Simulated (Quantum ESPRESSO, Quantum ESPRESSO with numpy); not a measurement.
# What limits the mobility in CdH2 (invented, CdI2 type), part 2 of 2

Wanted: Fröhlich constants, polaron energies and a first estimate of mobilities in CdH2 (invented, CdI2 type). The cell was relaxed beforehand at this level; its volume lies 16.4 % under that of the starting entry.

Quantum ESPRESSO 7.5; DFT PBE, scalar-relativistic, plane waves, SG15 norm-conserving pseudopotentials.

So far. Step 5 (Zone-centre phonons and dielectric response): The principal values of the ε∞ are 2.64, 7.51 and 7.51. Mean Born charge (rows field, columns displacement), before the sum rule: Cd1 2.07, H2 -1.03 e. Step 6 (dynmat.x): The highest mode in this list at Γ, 962.6 cm⁻¹, is mostly motion of H (100 % of the kinetic energy). The infrared spectrum is led by the line at 291 cm⁻¹ (E_u L_3' I).

### 9. Polaron and mobility models

The masses and dielectric data now enter closed formulas: Feynman's polaron for polar coupling, and, with the potentials and the stiffness, relaxation times for acoustic, polar and impurity scattering.

This step: DFT PBE, scalar-relativistic, plane waves, SG15 norm-conserving pseudopotentials (Quantum ESPRESSO with numpy post-processing).

Numbers from this step:

```yaml
electron_hydrogenic_level: 2.94 meV, effective-mass donor or acceptor, conductivity mass and static constant
electron_bohr_radius: 63.5 Å
hole_hydrogenic_level: 5.68 meV, effective-mass donor or acceptor, conductivity mass and static constant
hole_bohr_radius: 32.9 Å
froehlich_estimate_of_the_gap_shift: -270 meV, zero-point, weak-coupling estimate
wannier_exciton_binding: 83.2, 1.94 meV, with eps_inf and with eps_static
```

Parabolic valleys; elastic rates added, polar scattering with in-scattering (Rode's ladder). Electrons at 300 K, model:

```csv
n = N_ionised (cm^-3),mobility (cm²/Vs),|S| (uV/K),conductivity (S/cm),power factor (uW/cm K²)
1.00e15,489,1016,0.0784,0.081
1.00e16,488,818,0.782,0.523
1.00e17,479,621,7.68,2.96
1.00e18,439,428,70.3,12.9
1.00e19,336,238,539,30.6
1.00e20,178,72,2850,14.6
```

Parabolic valleys; elastic rates added, polar scattering with in-scattering (Rode's ladder). Holes at 300 K, model:

```csv
n = N_ionised (cm^-3),mobility (cm²/Vs),|S| (uV/K),conductivity (S/cm),power factor (uW/cm K²)
1.00e15,263,1177,0.0422,0.0585
1.00e16,263,979,0.421,0.404
1.00e17,259,782,4.15,2.54
1.00e18,241,587,38.6,13.3
1.00e19,191,397,307,48.3
1.00e20,132,200,2120,84.8
```

Isotropic Froehlich model, one effective LO mode; binding, v, w, mass and radius near 0 K, while the mobility takes v and w at 300 K. Polarons, by row:

```csv
carrier,Froehlich alpha,alpha hw (meV),Feynman binding energy (meV),v,w,model mass v²/w² (band masses),radius (Å),Hellwarth mobility at 300 K (cm²/Vs)
electron,1.17,119,121,3.08,2.79,1.22,20.4,191
hole,1.49,151,154,3.12,2.75,1.29,14.2,72.3
```

300 K, model. Table of mobility by carriers; values in cm²/Vs:

```csv
carriers (cm^-3),"electron, mobility","hole, mobility"
1.0e15,489,263
1.0e16,488,263
1.0e17,479,259
1.0e18,439,241
1.0e19,336,191
1.0e20,178,132
```

Models at n = N_ionised = 1e16 cm^-3; no intervalley or optical deformation scattering. Table of electron mobility by temperature; values in cm²/Vs:

```csv
temperature (K),Hellwarth polaron,acoustic,polar optical,impurity,total
100,1.8e5,7100,2.1e6,1.6e5,5970
150,5290,3860,44400,2.5e5,3270
200,965,2510,6320,3.6e5,1670
300,191,1370,833,6.1e5,488
400,88.7,887,280,8.8e5,204
500,56.8,635,140,1.2e6,111
700,34.5,383,61.9,1.8e6,52.6
```

Models at n = N_ionised = 1e16 cm^-3; no intervalley or optical deformation scattering. Hole mobility against temperature; values in cm²/Vs:

```csv
temperature (K),Hellwarth polaron,acoustic,polar optical,impurity,total
100,69400,7220,8.7e5,94800,5640
150,2010,3930,18100,1.6e5,2890
200,366,2550,2580,2.3e5,1190
300,72.3,1390,339,3.8e5,263
400,33.6,903,114,5.5e5,98.9
500,21.5,646,57,7.4e5,51.6
700,13.1,390,25.2,1.2e6,23.5
```

Formulas: α = (e²/4πε₀ħ)(1/ε∞ − 1/ε₀)√(m/2ħω) with the density-of-states mass of one valley; Feynman's variational v and w at temperature (Ōsaka), with Hellwarth's mobility on the conductivity mass; acoustic rate ∝ D² kT g(E)/C; Brooks–Herring impurities; elastic rates added at each energy, and the polar term solved with its in-scattering on Rode's ladder of energies E ± ħω; hydrogenic level 13.6 eV · m/ε₀² on the conductivity mass.

The models took:

| Item | Value |
| --- | --- |
| masses from | DFT PBE, scalar-relativistic, plane waves, SG15 norm-conserving pseudopotentials  |
| coupling from | DFT PBE, scalar-relativistic, plane waves, SG15 norm-conserving pseudopotentials  |
| ε∞ | 5.885  |
| ε static | 38.58  |
| LO energy | 101.2 meV, effective (Hellwarth-Biaggio B) |
| longitudinal modulus | 45.4 GPa |
| potential reference | deepest semicore band  |
| electron DOS mass | 0.493 m_e, one valley and band |
| electron conductivity mass | 0.321 m_e |
| electron valleys or bands | 2  |
| electron deformation potential | 4.27 eV (0.5 at least) |
| hole DOS mass | 0.794 m_e, one valley and band |
| hole conductivity mass | 0.621 m_e |
| hole valleys or bands | 6  |
| hole deformation potential | 2.13 eV (0.5 at least) |

### 10. What came out

```json
{
 "electron polaron": "α = 1.17, binding 121 meV, Hellwarth mobility (polar modes) 191 cm²/Vs at 300 K",
 "hole polaron": "α = 1.49, binding 154 meV, Hellwarth mobility (polar modes) 72.3 cm²/Vs at 300 K",
 "electron mobility, model, 300 K, 1e17 cm⁻³": "479 cm²/Vs",
 "hole mobility, model, 300 K, 1e17 cm⁻³": "259 cm²/Vs",
 "electron hydrogenic level": "2.94 meV, effective-mass donor or acceptor, conductivity mass and static constant",
 "electron bohr radius": "63.5 Å",
 "hole hydrogenic level": "5.68 meV, effective-mass donor or acceptor, conductivity mass and static constant",
 "hole bohr radius": "32.9 Å",
 "Fröhlich estimate of the gap shift": "-270 meV, zero-point, weak-coupling estimate",
 "Wannier exciton binding": "83.2, 1.94 meV, with eps_inf and with eps_static"
}
```

What this shows: Both carriers couple with intermediate strength, and form large polarons of raised mass. The continuum model cannot tell whether a carrier traps itself on a few atoms, as holes do in many halides and oxides. Two models stand side by side: the polaron model dresses the carrier and counts polar modes alone, while the relaxation-time model keeps the bare mass and adds acoustic and impurity scattering, so their mobilities need not agree. Hellwarth's formula also reads low where kT is well under the phonon energy, by about 3kT/2ħω. For electrons at 300 K and 1e16 cm⁻³ the polar optical scattering limits the model's mobility. For holes at 300 K and 1e16 cm⁻³ the polar optical scattering limits the model's mobility. The masses differ strongly by direction, which one averaged mobility hides. These are closed-form models on parabolic, isotropic bands, good for trends. They leave out intervalley, optical deformation and piezoelectric scattering, so where polar coupling is weak the mobilities can be several times too high, for holes up to ten times. Semilocal functionals usually give gaps that are too small, and light masses that are too light along with them. Spin–orbit coupling is left out, which can shift and split bands of the heavier elements. The structure was built on a prototype and is not known to exist; its stability against other structures was not tested.

Wall times in the study that this comes from, which may hold more runs than are used here (PBE, CdH2, 3 atoms, cutoff 60 Ry), on shared hosts:

| program | run | k-mesh | hardware | runs | wall time |
| --- | --- | --- | --- | --- | --- |
| Quantum ESPRESSO's pw.x | SCF | 9×9×4 | 4 MPI ranks of Arm Neoverse V1 | 1 | 6.5 s |
| Quantum ESPRESSO's pw.x | bands at fixed density | – | 4 MPI ranks of Arm Neoverse V1 | 1 | 11 s |
| Quantum ESPRESSO's ph.x | phonons by linear response | 9×9×4 | 4 MPI ranks of Arm Neoverse V1 | 1 | 2.5 min |
| Quantum ESPRESSO's dynmat.x | zone-centre modes, IR and Raman | 9×9×4 | 1 thread of Arm Neoverse V1 | 3 | 0.45 to 0.46 s each |

Each time is that of one step. Some steps read the files of earlier runs, which need not all be listed here.

[Launcher and loader lines and one remark on files are left out of these logs.]

[Logs are printed without paths, hosts, clocks, repeated set-up lines and the standing remarks that a program may print on its own settings, such as how far it seeks lower states.]

[Hosts, paths, dates, database ids (printed as entryN), source tags and the programs' standing remarks are cut or masked in the printed files.]
